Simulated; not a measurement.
# Gaps and forces of random alloy of the polar orthorhombic (Pca2_1) HfO2 with Si on Hf sites line, x = 0.1562 (96 atoms) up the ladder of functionals

Aim: see how levels and forces of random alloy of the polar orthorhombic (Pca2_1) HfO2 with Si on Hf sites line, x = 0.1562 (96 atoms) change from semilocal to hybrid functionals, and at what cost.

Main program and level: unnamed code; Kohn-Sham DFT, PBE, PAW (set soft_2), plane waves.

## 1. Starting point

The cell holds 96 atoms: 27 Hf, 5 Si and 64 O. Its edges and angles: a = 10.425 Å, b = 9.990 Å, c = 10.049 Å, α = 90.0°, β = 90.0°, γ = 90.0°. It derives from HfO2 (polar orthorhombic (Pca2_1) HfO2 with Si on Hf sites) and SiO2, repeated 2×2×2. Polar orthorhombic (Pca2_1) HfO2 with Si on Hf sites: 96 atoms, 5 of 32 Hf sites given to Si at random, cell and internal coordinates interpolated linearly between the end members (Vegard's rule); not relaxed, displaced by a Gaussian of 0.02 Å. Lattice constants are starting values near those of PBE.

What the set-up can't give: The host structure and its lattice constant were typed by rule, without a check against the phase diagram. Only the Γ point is sampled, in a cell whose shortest periodic width is 10 Å. The levels lack spin–orbit coupling, which is large for the heavy elements here.

## 2. Plane-wave single point

The first run fixes the reference, at a cutoff of 420 eV.

input.yaml reads:

```yaml
crystal:
  lattice:
    - [10.4249, 0.0, 0.0]
    - [0.0, 9.98971, 0.0]
    - [0.0, 0.0, 10.04905]
  atoms:
    - { symbol: Hf, position: [0.01862, 0.13128, 0.12895] }
    - { symbol: Si, position: [0.48244, 0.36923, 0.37542] }
    - { symbol: Hf, position: [0.26885, 0.36598, 0.13063] }
    - { symbol: Hf, position: [0.23402, 0.13543, 0.3759] }
    - { symbol: O, position: [0.17938, 0.03023, 0.05526] }
    - { symbol: O, position: [0.31789, 0.46865, 0.30125] }
    - { symbol: O, position: [0.43008, 0.47017, 0.05081] }
    - { symbol: O, position: [0.0722, 0.03281, 0.304] }
    - { symbol: O, position: [0.36523, 0.23063, 0.00426] }
    - { symbol: O, position: [0.1347, 0.26746, 0.25556] }
    - { symbol: O, position: [0.11217, 0.26721, 0.00313] }
    - { symbol: O, position: [0.38488, 0.23066, 0.25447] }
    - { symbol: Si, position: [0.01336, 0.13297, 0.6333] }
    - { symbol: Hf, position: [0.48592, 0.36712, 0.87823] }
    - { symbol: Hf, position: [0.26407, 0.37089, 0.6301] }
    - { symbol: Hf, position: [0.23328, 0.13288, 0.88418] }
    - { symbol: O, position: [0.18023, 0.03224, 0.5536] }
    - { symbol: O, position: [0.31932, 0.46671, 0.8023] }
    - { symbol: O, position: [0.4296, 0.47017, 0.55467] }
    - { symbol: O, position: [0.07179, 0.03157, 0.80476] }
    - { symbol: O, position: [0.36205, 0.23451, 0.50552] }
    - { symbol: O, position: [0.13593, 0.26898, 0.75435] }
    - { symbol: O, position: [0.11567, 0.27104, 0.50885] }
    - { symbol: O, position: [0.38382, 0.22911, 0.7535] }
    - { symbol: Hf, position: [0.01581, 0.63425, 0.13063] }
    - { symbol: Hf, position: [0.48062, 0.86689, 0.38165] }
    - { symbol: Hf, position: [0.26594, 0.86903, 0.12956] }
    - { symbol: Hf, position: [0.23411, 0.63287, 0.38082] }
    - { symbol: O, position: [0.18038, 0.53124, 0.05167] }
    - { symbol: O, position: [0.32072, 0.96924, 0.30525] }
    - { symbol: O, position: [0.4323, 0.96937, 0.05225] }
    - { symbol: O, position: [0.06877, 0.53185, 0.30315] }
    - { symbol: O, position: [0.36284, 0.73209, 0.00327] }
    - { symbol: O, position: [0.13784, 0.7671, 0.25694] }
    - { symbol: O, position: [0.11427, 0.76919, 0.00232] }
    - { symbol: O, position: [0.38682, 0.73348, 0.2526] }
    - { symbol: Hf, position: [0.01499, 0.63257, 0.62727] }
    - { symbol: Hf, position: [0.4851, 0.86919, 0.87829] }
    - { symbol: Hf, position: [0.26617, 0.86487, 0.62992] }
    - { symbol: Si, position: [0.2314, 0.63475, 0.88081] }
    - { symbol: O, position: [0.17995, 0.52945, 0.55554] }
    - { symbol: O, position: [0.32377, 0.96528, 0.80546] }
    - { symbol: O, position: [0.43312, 0.96968, 0.55061] }
    - { symbol: O, position: [0.07166, 0.53064, 0.8018] }
    - { symbol: O, position: [0.36114, 0.7331, 0.50608] }
    - { symbol: O, position: [0.1353, 0.76904, 0.75222] }
    - { symbol: O, position: [0.11504, 0.76809, 0.50413] }
    - { symbol: O, position: [0.3863, 0.73374, 0.75599] }
    - { symbol: Hf, position: [0.51652, 0.13278, 0.13015] }
    - { symbol: Hf, position: [0.98569, 0.36797, 0.38136] }
    - { symbol: Hf, position: [0.76491, 0.36263, 0.13207] }
    - { symbol: Hf, position: [0.7387, 0.13338, 0.3798] }
    - { symbol: O, position: [0.67974, 0.03076, 0.05303] }
    - { symbol: O, position: [0.81785, 0.46796, 0.30102] }
    - { symbol: O, position: [0.93048, 0.46841, 0.05399] }
    - { symbol: O, position: [0.56966, 0.03297, 0.30342] }
    - { symbol: O, position: [0.8677, 0.2282, 0.00321] }
    - { symbol: O, position: [0.63823, 0.27306, 0.25401] }
    - { symbol: O, position: [0.61358, 0.26755, 0.00715] }
    - { symbol: O, position: [0.88595, 0.23336, 0.25386] }
    - { symbol: Hf, position: [0.51306, 0.13313, 0.631] }
    - { symbol: Hf, position: [0.98698, 0.36728, 0.87877] }
    - { symbol: Hf, position: [0.76658, 0.36798, 0.63056] }
    - { symbol: Hf, position: [0.73436, 0.13482, 0.88074] }
    - { symbol: O, position: [0.68365, 0.03322, 0.55431] }
    - { symbol: O, position: [0.81688, 0.47021, 0.80384] }
    - { symbol: O, position: [0.93156, 0.47109, 0.5522] }
    - { symbol: O, position: [0.57158, 0.02987, 0.80689] }
    - { symbol: O, position: [0.86094, 0.22847, 0.50121] }
    - { symbol: O, position: [0.63479, 0.26576, 0.75839] }
    - { symbol: O, position: [0.61287, 0.26531, 0.50672] }
    - { symbol: O, position: [0.88537, 0.22952, 0.75624] }
    - { symbol: Hf, position: [0.5167, 0.63163, 0.1328] }
    - { symbol: Hf, position: [0.98475, 0.87074, 0.381] }
    - { symbol: Hf, position: [0.76849, 0.86772, 0.12757] }
    - { symbol: Hf, position: [0.7392, 0.63141, 0.3796] }
    - { symbol: O, position: [0.67866, 0.53059, 0.05348] }
    - { symbol: O, position: [0.82039, 0.97032, 0.30657] }
    [... 12 atom lines left out ...]
    - { symbol: O, position: [0.9316, 0.97209, 0.55451] }
    - { symbol: O, position: [0.5717, 0.52924, 0.80127] }
    - { symbol: O, position: [0.86074, 0.73447, 0.50399] }
    - { symbol: O, position: [0.63919, 0.76643, 0.75363] }
    - { symbol: O, position: [0.61368, 0.76984, 0.50462] }
    - { symbol: O, position: [0.88691, 0.73203, 0.75485] }
kpoints:
  mp_grid: { grid: [1, 1, 1] }
hamiltonian:
  xc: pbe
scf:
  occupations: { method: gaussian, width: 0.05 }
output:
  forces: true
  stress: true
  populations: true
  dos:
    method: { smearing: { sigma: 0.08 } }
    de: 0.1
    projected: { site_lists: { Hf: [Hf], O: [O], Si: [Si] } }
  eigenvalues: true
  write_density: true
  write_potential: true
  volumetric_format: npy
```

Started as:

```bash
> dft run input.yaml --threads 4 --pin off --max-ram 8192MiB --backend cpu --events-out ev --progress --plain --runs-dir out
```

Numbers of over 12 decimals in the logs are rounded to 6 here.

Log:

```text
Engine: dft, x86_64-unknown-linux-gnu
Pseudopotentials: kind: paw
Pseudopotential: Hf, paw, valence charge 26, recommended cutoff 420 eV (normal), Hf.paw
Pseudopotential: Si, paw, valence charge 4, recommended cutoff 420 eV (normal), Si.paw
Pseudopotential: O, paw, valence charge 6, recommended cutoff 420 eV (normal), O.paw
[... 5 lines on functional and potentials left out ...]
Crystal: 96 atoms, lattice volume = 1046.525 Å³
Basis set: ecut = 420 eV, 20467 PW (Γ), exchange–correlation on 144×144×144 points (8 copies of the dense FFT grid, shifted against one another)
Bands: 664, of which v1, the nominal top of the filled ones, is band 553 counted from 1 (552 counted from 0)
Symmetry: 1 space group operations
Space group: P1 (ITA 1), of the structure as read, at distance tolerance 1.0e-4 Å
k-points: 1
[... 7 lines on functional and potentials left out ...]
Initial density: superposition of atomic densities (neutral atoms: chi_scale 0, normalization atom), corrected by the library's trained network
Initial wavefunctions: pseudopotential atomic-orbital guess
Functional: x = pbe(κ = 0.804, μ = 0.219515), c = pbe(β = 0.066725)
SCF iter   1: F=—  HF=-464108.664023 eV  |F-HF|=—  |Δ(HF+E_count)|=         —  Δρ=5.16e-3  dr2=4.37e-1  ethr=1.77e-3  ⟨swp⟩=5.0  Hψ=2015  notcnv=0  defer=95
preconditioner: auto → Resta (q_TF=auto, 2.754 Å⁻¹)  ε∞=5.5  [insulator: Δε(μ)=2.395 eV  Ē_g=17.578 eV  σ=0.050 eV  W_gap=1.00  n_scr=372 (ndim 8)  ℏωp=37.2 eV  f_vac=0.035  D(μ)=0.00/eV (n_scr^D=0)  ε∞_Penn≈5.5]
SCF iter   2: F=—  HF=-464108.598787 eV  |F-HF|=—  |Δ(HF+E_count)|=   6.52e-2  Δρ=2.65e-3  dr2=9.04e-2  ethr=3.95e-5  ⟨swp⟩=2.0  Hψ=961  notcnv=0  defer=97
SCF iter   3: F=—  HF=-464108.585080 eV  |F-HF|=—  |Δ(HF+E_count)|=   1.37e-2  Δρ=1.11e-3  dr2=2.05e-2  ethr=8.17e-6  ⟨swp⟩=2.0  Hψ=943  notcnv=0  defer=97
SCF iter   4: F=—  HF=-464108.581457 eV  |F-HF|=—  |Δ(HF+E_count)|=   3.62e-3  Δρ=3.52e-4  dr2=1.42e-3  ethr=1.86e-6  ⟨swp⟩=2.0  Hψ=971  notcnv=0  defer=97
SCF iter   5: F=—  HF=-464108.581433 eV  |F-HF|=—  |Δ(HF+E_count)|=   2.39e-5  Δρ=2.70e-4  dr2=6.49e-4  ethr=1.28e-7  ⟨swp⟩=2.0  Hψ=1091  notcnv=0  defer=97
SCF iter   6: F=—  HF=-464108.581287 eV  |F-HF|=—  |Δ(HF+E_count)|=   1.46e-4  Δρ=5.72e-5  dr2=2.88e-5  ethr=5.87e-8  ⟨swp⟩=2.0  Hψ=999  notcnv=0  defer=97
SCF iter   7: F=—  HF=-464108.582640 eV  |F-HF|=—  |Δ(HF+E_count)|=   1.35e-3  Δρ=3.39e-5  dr2=1.01e-5  ethr=2.60e-9  ⟨swp⟩=3.0  Hψ=1121  notcnv=0  defer=97
SCF iter   8: F=—  HF=-464108.582640 eV  |F-HF|=—  |Δ(HF+E_count)|=   1.05e-7  Δρ=1.10e-5  dr2=1.16e-6  ethr=9.11e-10  ⟨swp⟩=2.0  Hψ=1110  notcnv=0  defer=97
SCF iter   9: F=—  HF=-464108.582641 eV  |F-HF|=—  |Δ(HF+E_count)|=   4.39e-7  Δρ=5.00e-6  dr2=2.53e-7  ethr=1.05e-10  ⟨swp⟩=2.0  Hψ=1111  notcnv=0  defer=97
SCF iter  10: F=-464108.582641 eV  HF=-464108.582641 eV  |F-HF|=4.36e-8  |Δ(HF+E_count)|=   2.37e-8  Δρ=2.88e-6  dr2=7.34e-8  ethr=9.04e-12  ⟨swp⟩=17.0  Hψ=6143  notcnv=0
SCF 1 converged in 10 iterations: F = -464108.582641 eV  dr2 = 7.34e-8
  greatest PAW one-centre occupation: 0.999 electrons in one spin orbital (limit 2), on the Hf atom at site 15 (counted from 0), in its partial waves of l = 0
SCF converged after 10 iterations
Free energy (F): -464108.582641 eV
Harris-Foulkes:  -464108.582641 eV  (|F-HF|=4.36e-8)
Internal energy: -464108.582641 eV  (E = F + TS)
E sigma→0 (E₀):  -464108.582641 eV
Fermi energy:    15.118826 eV
--- Per-component energies (eV) ---
  E_band       = 386.922445
  E_kinetic    = 22846.602233
  E_local      = -178263.064650  (includes V_loc(G=0)·N_el)
  E_nonlocal   = -30376.203276
  E_hartree    = 81749.043973
  E_xc         = -13111.293352
  E_vxc        = -13466.869048  (∫ρ·V_xc dr)
  E_paw        = -199727.749735  (= ΣΔE_a)
  E_vpaw       = 36148.221823  (= ΣTr[D̂ρ^β])
  E_aug_tail   = 0.158493  (compensation charges beyond the density's cutoff)
  E_ewald      = -147226.076326
  E_smearing   = -0.000000  (= −TS)
  E_closure    = 0.000000  (closes the sum)
  Σ components = -464108.582641   (vs F -464108.582641, Δ=0.00e0)
--- Forces (eV/Å), atoms counted from 1 ---
  atom   1  Hf    -1.06301574     0.65261381     0.01876637
  atom   2  Si    -0.00528483     1.18355358     0.91530088
  atom   3  Hf    -0.08120961     0.75081179    -1.10548790
  atom   4  Hf     0.20051514    -0.15861179     1.42852125
  atom   5  O     -0.06205040     0.41500136    -0.03738337
  atom   6  O      1.73630481    -1.15358139     0.94787111
  atom   7  O     -0.09953962    -0.52656988     0.32038794
  atom   8  O     -0.37022983    -0.19341072    -0.19312868
  atom   9  O     -0.11028605    -0.00144507     0.41595161
  atom  10  O      0.02944843     0.42449699    -0.30633485
  atom  11  O      0.64830836    -0.14276623     0.52098999
  atom  12  O      1.10102044     1.49032495     1.23075044
  atom  13  Si     0.94017865    -1.11920343     0.71230275
  atom  14  Hf    -0.36789864     0.21002885     0.00816917
[...]
atom  95  O     -0.56665736    -1.00660324     1.86116409
  atom  96  O     -0.74072716     0.63668580    -0.77335585
  max |Σ_I F_I| component: 1.03e-4 eV/Å
--- Stress (GPa, compression-positive) ---
        4.303112       0.033963       0.211317
        0.033963       2.941910      -0.157507
        0.211317      -0.157507       4.292161
  P = ⅓ Tr σ = 3.8457 GPa (38.457 kbar)
--- Band table (eV) ---
  k-point 0: bands = ["-46.6808", "-46.6349", "-46.5902", "-46.5885", [... 648 levels ...], "22.0838", "22.1689", "22.2280", "22.2999", "22.3427", "22.4589", "22.4649", "22.4871", "22.5347", "22.5519", "22.5929", "22.6403"]
--- Löwdin populations: 96 sites ---
  site symbol       q [e]
     0     Hf     24.5793
     1     Si      2.6136
     2     Hf     24.5731
[...]
95      O      6.6686
  spilling = 0.002951 (of n_electrons = 1106.000000)
```

Wall time 17 s (4 threads of INTEL XEON PLATINUM 8581C at 2.30GHz (Emerald Rapids), shared host); peak memory 2 GiB.

The column dr2 measures how far the density is from self-consistency, as an energy; F and HF (Harris–Foulkes) agree once it is small.

The run gave:

```
free energy                                      : -464108.5826 eV
free energy per atom                             : -4834.4644 eV/atom
SCF cycles                                       : 10
pressure                                         : 3.846 GPa
r.m.s. force component                           : 0.8869 eV/Å
longest force                                    : 3.31 eV/Å
Fermi energy                                     : 15.12 eV
gap (highest filled to lowest empty level) : 2.234 eV
spilling of the projection                       : 0.002951
```

The r.m.s. force component of 0.89 eV/Å and the pressure of 3.8 GPa set the scale for the differences below.

[end of part 1 of 3]

[Logs are printed without paths, hosts, clocks, repeated set-up lines and the standing remarks that a program may print on its own settings, such as how far it seeks lower states.]

[Hosts, paths, dates, database ids (printed as entryN), source tags and the programs' standing remarks are cut or masked in the printed files.]
